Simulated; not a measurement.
# Photoemission of C(111) with F, part 2 of 2

What would XPS and angle-resolved spectra of C(111) with F look like?

DFT, PBE, plane-wave PAW, default files, scalar-relativistic.

So far: Starting point; Relaxation; Layer-resolved bands, DOS and potential.

**3. Layer-resolved bands, DOS and potential (continued)**

The planar mean, electrostatic potential oscillates, so the rows of the table below give means over windows of 1 Å about each position, cut where the curve ends. Its maxima inside the range that stand out by 2 % of the span (Å: eV): 7.3: -0.557, 9.3: -1.53, 11.5: -1.62, 13.4: -0.870, 16.9: 7.90. Its minima: 7.0: -1.74, 8.3: -20.2, 10.4: -20.4, 12.6: -20.4, 14.0: -4.96.

From the valence-band maximum. Planar mean, electrostatic potential against z; means over each step:

z (Å), planar mean, electrostatic potential (eV) and a bar from the least value:
```
        0        5.1 ##########################
        1        3.7 ########################
        2        3.3 #######################
        3        3.3 #######################
        4        3.3 #######################
        5        3.2 #######################
        6        2.9 #######################
        7       -0.5 ##################
        8      -13.4 
        9       -8.9 ######
       10      -12.7 #
       11      -10.1 #####
       12      -11.5 ###
       13      -11.0 ###
       14       -3.1 ##############
       15        6.2 ############################
       16        7.9 ##############################
       17        7.9 ##############################
       18        7.9 ##############################
       19        7.9 ##############################
       20        7.6 ##############################
```

Shapes are the site's partial DOS without matrix elements, which overweights lines from ligand s bands. The intensity by emission energy less the core level's binding energy, zero at the valence-band maximum; read off at these points; 7 of 8 lines; values in % of the unpolarised maximum:

| emission energy less the core level's binding energy (eV) | F K | F K, E along x | F K, E along y | F K, E along z | C K | C K, E along x | C K, E along y |
| --- | --- | --- | --- | --- | --- | --- | --- |
| -26.0 | 0.822 | 0.162 | 0.162 | 2.14 | 1.83 | 0.848 | 0.848 |
| -24.0 | 1.53 | 0.224 | 0.224 | 4.15 | 3.37 | 1.45 | 1.45 |
| -22.0 | 0.507 | 0.184 | 0.184 | 1.15 | 1.92 | 1.54 | 1.54 |
| -20.0 | 0.431 | 0.223 | 0.223 | 0.845 | 4.74 | 4.59 | 4.59 |
| -18.0 | 0.641 | 0.310 | 0.310 | 1.30 | 10.4 | 10.5 | 10.5 |
| -16.0 | 1.26 | 0.512 | 0.512 | 2.75 | 16.7 | 17.4 | 17.4 |
| -14.0 | 2.06 | 0.914 | 0.914 | 4.36 | 18.6 | 20.7 | 20.7 |
| -12.0 | 4.71 | 2.07 | 2.07 | 9.98 | 30.6 | 34.3 | 34.3 |
| -10.0 | 9.58 | 4.53 | 4.53 | 19.7 | 34.3 | 34.1 | 34.1 |
| -8.0 | 37.8 | 13.7 | 13.7 | 85.8 | 67.9 | 64.3 | 64.3 |
| -6.6 | 51.6 | 31.8 | 31.8 | 91.0 | 90.4 | 88.1 | 88.1 |
| -6.0 | 56.4 | 41.8 | 41.8 | 85.5 | 96.0 | 90.0 | 90.0 |
| -4.0 | 86.5 | 124 | 124 | 11.8 | 84.3 | 88.9 | 88.9 |
| -3.6 | 99.7 | 143 | 143 | 12.4 | 83.9 | 85.2 | 85.2 |
| -2.0 | 90.8 | 131 | 131 | 9.55 | 53.0 | 56.8 | 56.8 |
| 0.0 | 7.67 | 10.9 | 10.9 | 1.31 | 8.50 | 11.5 | 11.5 |

Shapes are the site's partial DOS without matrix elements, which overweights lines from ligand s bands. Emission peaks, by row:

| line | energy (eV) | height (%) |
| --- | --- | --- |
| F K | -5.912 | 56.6 |
| F K | -3.612 | 100 |
| F K | -2.212 | 93.16 |
| F K, E along x | -3.612 | 143.8 |
| F K, E along x | -2.162 | 134 |
| F K, E along y | -3.612 | 143.8 |
| F K, E along y | -2.162 | 134 |
| F K, E along z | -7.962 | 86.03 |
| F K, E along z | -6.662 | 91.17 |
| F K, E along z | -2.562 | 14.16 |
| C K | -14.76 | 19.09 |
| C K | -10.71 | 40.83 |
| C K | -7.812 | 68.7 |
| C K | -5.562 | 100 |
| C K | -3.862 | 84.64 |
| C K | -2.512 | 68.22 |
| C K, E along x | -14.71 | 20.92 |
| C K, E along x | -11.21 | 39.68 |
| C K, E along x | -6.412 | 90 |
| C K, E along x | -5.362 | 100.5 |
| C K, E along x | -3.912 | 89.19 |
| C K, E along x | -2.462 | 62.06 |
| C K, E along y | -14.71 | 20.92 |
| C K, E along y | -11.21 | 39.68 |
| C K, E along y | -6.412 | 90 |
| C K, E along y | -5.362 | 100.5 |
| C K, E along y | -3.912 | 89.19 |
| C K, E along y | -2.462 | 62.06 |
| C K, E along z | -24.51 | 8.333 |
| C K, E along z | -10.66 | 45.68 |
| C K, E along z | -7.962 | 75.48 |
| C K, E along z | -5.912 | 108.6 |
| C K, E along z | -3.312 | 86.37 |
| C K, E along z | -2.612 | 81.62 |

Recipe: projected DOS times atomic cross section and asymmetry factor (unpolarised light, 90° from the beam), occupied states only, Fermi edge at 20 K, a Lorentzian width of 0.05 eV growing by 0.08 eV per eV of binding energy, and a resolution of 0.6 eV. Each atom is damped by exp[−depth/(λ cos θ)], θ = 75° from the normal, λ from the universal curve. Curves are cut 10 eV under the photon energy, above any shell that the free atom's threshold puts out of reach, or at the lower edge of the window: 11.2 eV at 21.2 eV, 27.2 eV at 100 eV, 27.2 eV at 1486.7 eV and 27.2 eV at 5414.7 eV. Matrix elements of the solid and inelastic losses aren't modelled, nor non-dipole terms, which matter above 3 keV.

How the area divides among the shells (%):

| shell | 21.2 eV | 100 eV | 1486.7 eV | 5414.7 eV |
| --- | --- | --- | --- | --- |
| F 2s | 0.0 | 16.8 | 62.0 | 68.9 |
| F 2p | 42.6 | 72.6 | 13.1 | 3.8 |
| C 2s | 1.6 | 4.7 | 23.3 | 26.8 |
| C 2p | 55.1 | 5.8 | 1.7 | 0.5 |

Regions along c: top from 11.8 to 18.1 Å, middle from 9.2 to 11.8 Å, bottom from 3.0 to 9.2 Å.

States with weight above 0.08 nearest the zero at K of the zone, within the window kept, -6.7 to 6.4 eV (levels that the program groups as degenerate share a row):

| E (eV) | weight, total | weight, top | weight, middle | weight, bottom |
| --- | --- | --- | --- | --- |
| -6.57 | 1.00 | 0.80 | 0.08 | 0.12 |
| -5.95 | 1.00 | 0.43 | 0.46 | 0.10 |
| -5.54 | 1.00 | 0.13 | 0.48 | 0.38 |
| -5.30 | 1.00 | 0.08 | 0.14 | 0.78 |
| -3.73 | 1.00 | 0.89 | 0.07 | 0.03 |
| -3.13 | 1.00 | 0.83 | 0.16 | 0.01 |

States with weight above 0.08 nearest the zero at Γ of the zone, within the window kept, -6.7 to 6.4 eV (levels that the program groups as degenerate share a row):

| E (eV) | weight, total | weight, top | weight, middle | weight, bottom |
| --- | --- | --- | --- | --- |
| -5.88 | 1.00 | 0.45 | 0.24 | 0.31 |
| -3.48 | 2.00 | 1.91 | 0.09 | 0.00 |
| -2.40 | 1.00 | 0.24 | 0.39 | 0.37 |
| -2.19 | 2.00 | 0.18 | 1.20 | 0.62 |
| -1.00 | 2.00 | 0.55 | 0.35 | 1.10 |
| 0.00 | 2.00 | 1.25 | 0.52 | 0.24 |
| 2.46 | 1.00 | 0.02 | 0.04 | 0.87 |
| 4.28 | 1.00 | 0.06 | 0.05 | 0.35 |
| 5.24 | 1.00 | 0.54 | 0.22 | 0.12 |

States with weight above 0.08 nearest the zero at M of the zone, within the window kept, -6.7 to 6.4 eV (levels that the program groups as degenerate share a row):

| E (eV) | weight, total | weight, top | weight, middle | weight, bottom |
| --- | --- | --- | --- | --- |
| -6.18 | 1.00 | 0.48 | 0.12 | 0.40 |
| -6.01 | 1.00 | 0.52 | 0.39 | 0.09 |
| -5.09 | 1.00 | 0.39 | 0.21 | 0.40 |
| -4.61 | 1.00 | 0.53 | 0.18 | 0.30 |
| -3.67 | 1.00 | 0.13 | 0.39 | 0.48 |
| -3.41 | 1.00 | 0.44 | 0.36 | 0.20 |
| -1.90 | 1.00 | 0.91 | 0.08 | 0.01 |
| 5.14 | 1.00 | 0.30 | 0.54 | 0.15 |
| 5.68 | 1.00 | 0.15 | 0.32 | 0.52 |
| 6.29 | 1.00 | 0.43 | 0.13 | 0.45 |

The largest force component on a free atom is 0.012 eV/Å, so the atoms are at rest for these settings too.

**4. Core levels by total-energy differences**

XPS shifts tell sites apart. Each chosen atom gets a core hole in a self-consistent pass of its own.

Input file input.yaml:

```yaml
crystal:
  lattice:
    - [5.044499777, 0.0, 0.0]
    - [2.5222498885, 4.3686649563, 0.0]
    - [0.0, 0.0, 21.0236689229]
  atoms:
    - { symbol: F, position: [0.0, 0.0, 0.6712820591] }
    - { symbol: F, position: [0.5, 0.0, 0.6712820591] }
    - { symbol: F, position: [0.0, 0.5, 0.6712820591] }
    - { symbol: F_h, position: [0.5, 0.5, 0.6712820591] }
    - { symbol: C_h, position: [0.0, 0.0, 0.6061367774] }
    - { symbol: C, position: [0.5, 0.0, 0.6061367774] }
    - { symbol: C, position: [0.0, 0.5, 0.6061367774] }
    - { symbol: C_h, position: [0.5, 0.5, 0.6061367774] }
    - { symbol: C_h, position: [0.8333333333, 0.3333333333, 0.582078557] }
    - { symbol: C, position: [0.3333333333, 0.3333333333, 0.582078557] }
    - { symbol: C, position: [0.8333333333, 0.8333333333, 0.582078557] }
    - { symbol: C, position: [0.3333333333, 0.8333333333, 0.582078557] }
    - { symbol: C, position: [0.8333333333, 0.3333333333, 0.5082737632] }
    - { symbol: C, position: [0.3333333333, 0.3333333333, 0.5082737632] }
    - { symbol: C, position: [0.8333333333, 0.8333333333, 0.5082737632] }
    - { symbol: C, position: [0.3333333333, 0.8333333333, 0.5082737632] }
    - { symbol: C_h, position: [0.1666666667, 0.1666666667, 0.4837674022] }
    - { symbol: C, position: [0.6666666667, 0.1666666667, 0.4837674022] }
    - { symbol: C, position: [0.1666666667, 0.6666666667, 0.4837674022] }
    - { symbol: C, position: [0.6666666667, 0.6666666667, 0.4837674022] }
    - { symbol: C, position: [0.1666666667, 0.1666666667, 0.410244859] }
    - { symbol: C, position: [0.6666666667, 0.1666666667, 0.410244859] }
    - { symbol: C, position: [0.1666666667, 0.6666666667, 0.410244859] }
    - { symbol: C, position: [0.6666666667, 0.6666666667, 0.410244859] }
    - { symbol: C, position: [0.0, 0.0, 0.385755694] }
    - { symbol: C, position: [0.5, 0.0, 0.385755694] }
    - { symbol: C, position: [0.0, 0.5, 0.385755694] }
    - { symbol: C, position: [0.5, 0.5, 0.385755694] }
    - { symbol: H, position: [0.0, 0.0, 0.332958059] }
    - { symbol: H, position: [0.5, 0.0, 0.332958059] }
    - { symbol: H, position: [0.0, 0.5, 0.332958059] }
    - { symbol: H, position: [0.5, 0.5, 0.332958059] }
kpoints:
  mp_grid: { grid: [6, 6, 1] }
scf:
  occupations: { method: fermi_dirac, width: 0.02 }
  n_extra_bands: 23
hamiltonian:
  xc: pbe
  pseudopotentials: { kind: paw }
output:
  forces: true
  write_potential: true
  volumetric_format: []
  core_levels:
    shells: { F_h: "1s", C_h: "1s" }
    counted_from: conduction_bottom
    add_spin: false
efield:
  axis: 3
  dipole_correction: true
```

Launch:

```sh
$ dft run input.yaml --threads 4 --pin off --max-ram 11264MiB --backend cpu --events-out ev --progress --plain --runs-dir out
```

It took 4.6 min on 4 threads of Arm Neoverse V1, shared host; peak memory 1.5 GiB.

Numbers from this step:

```
symmetry operations : 1
```

Each level is the free energy with the hole less that without it. The electron stays in the lowest empty state, so these are excitation energies, not binding energies. The hole's nearest image is 5.0 Å away, and the holes carry no spin, so absolute levels are rough.

| atom | region | shell | level (eV) | shift (eV) | j lines (eV) | doubts |
| --- | --- | --- | --- | --- | --- | --- |
| F4 | adsorbate | 1s | 686.86 | - | - | - |
| C5 | layer 1 | 1s | 288.68 | +1.24 | - | - |
| C8 | layer 1 | 1s | 288.68 | +1.24 | - | - |
| C9 | layer 2 | 1s | 287.41 | -0.04 | - | - |
| C17 | middle | 1s | 287.45 | +0.00 | - | - |

Shifts count from the last listed atom of each element. With the electron kept in the cell, its attraction to the hole differs by site and enters these shifts.

The C 1s lines of the listed atoms alone (other atoms of the cell aren't counted), as Gaussians 0.5 eV wide, no depth weighting. Table of intensity by C 1s level; read off at these points:

| C 1s level (eV) | intensity (%) |
| --- | --- |
| 286.40 | 8.9e-4 |
| 286.60 | 0.0529 |
| 286.80 | 1.30 |
| 287.00 | 13.2 |
| 287.20 | 56.1 |
| 287.40 | 98.7 |
| 287.43 | 99.6 |
| 287.60 | 72.0 |
| 287.80 | 21.8 |
| 288.00 | 3.30 |
| 288.20 | 7.62 |
| 288.40 | 41.0 |
| 288.60 | 92.5 |
| 288.68 | 100.0 |
| 288.80 | 86.0 |
| 289.00 | 33.0 |
| 289.20 | 5.20 |
| 289.40 | 0.340 |
| 289.60 | 0.00916 |

**5. Outcome**

```yaml
ionisation_potential: 7.90 eV (upper face; lower face 3.26 eV)
electron_affinity_kohn_sham: 5.44 eV (slab's lowest empty level against the upper vacuum)
c_core_shifts_among_the_listed_atoms_from_the_last_listed_one: -0.04 to +1.24 eV
```

The valence top of C(111) with F lies 7.90 eV (upper face; lower face 3.26 eV) below the vacuum and the lowest empty level 5.44 eV below the vacuum of the upper face. That empty level sits on the lower face (87 % of its weight), so it is a surface level and no edge of the bulk's conduction band; it lies 0.80 eV below the vacuum of that face. No level with weight over 0.3 between −3.0 and 3.0 eV at the labelled points has over 60 % of its weight in the top region and under 6 % in the middle, the test used here for a surface state; levels near these limits can still be surface states of a thicker slab. The upper face's value lies 4.64 eV above that of the hydrogen-covered lower face; the difference is the dipole step of the groups. Core shifts: C -0.04 to +1.24 eV. Among the sites run, the most bound C 1s level is that of C5 (layer 1), tied with C8, bonded to 3 C and 1 F; the least bound, 1.27 eV shallower, that of C9 (layer 2), bonded to 4 C. That is the order that electronegative neighbours give as a rule, though screening of the hole enters too. These are excitation energies with the electron kept in the cell, so its attraction to the hole, which differs by site, enters the order. At 21.2 eV the valence spectrum has its highest listed peaks within 10.8 eV at 2.3 eV (F 2p), 3.7 eV (F 2p) and 5.8 eV (C 2p). At 1486.7 eV the valence spectrum has its highest listed peaks within 26.8 eV at 3.7 eV (F 2p), 6.8 eV (mixed, F 2s leading), 8.1 eV (mixed, F 2s leading), 15.1 eV (C 2s) and 24.5 eV (F 2s). The shell named is the one with most of the intensity, cross sections included, not always the one with most states there. The slab's own atoms span 4.6 Å, so bulk bands appear as a few quantum-well levels, and states of the two faces can mix. The affinity uses the Kohn–Sham gap, which is too small, so the true affinity is lower and the true ionisation potential usually higher.

[Logs are printed without paths, hosts, clocks, repeated set-up lines and the standing remarks that a program may print on its own settings, such as how far it seeks lower states.]

[Hosts, paths, dates, database ids (printed as entryN), source tags and the programs' standing remarks are cut or masked in the printed files.]

[Maps of the electrostatic potential energy from the program leave out the sawtooth potential of an applied field or a dipole correction, so their vacuum need not be flat; work functions include it.]
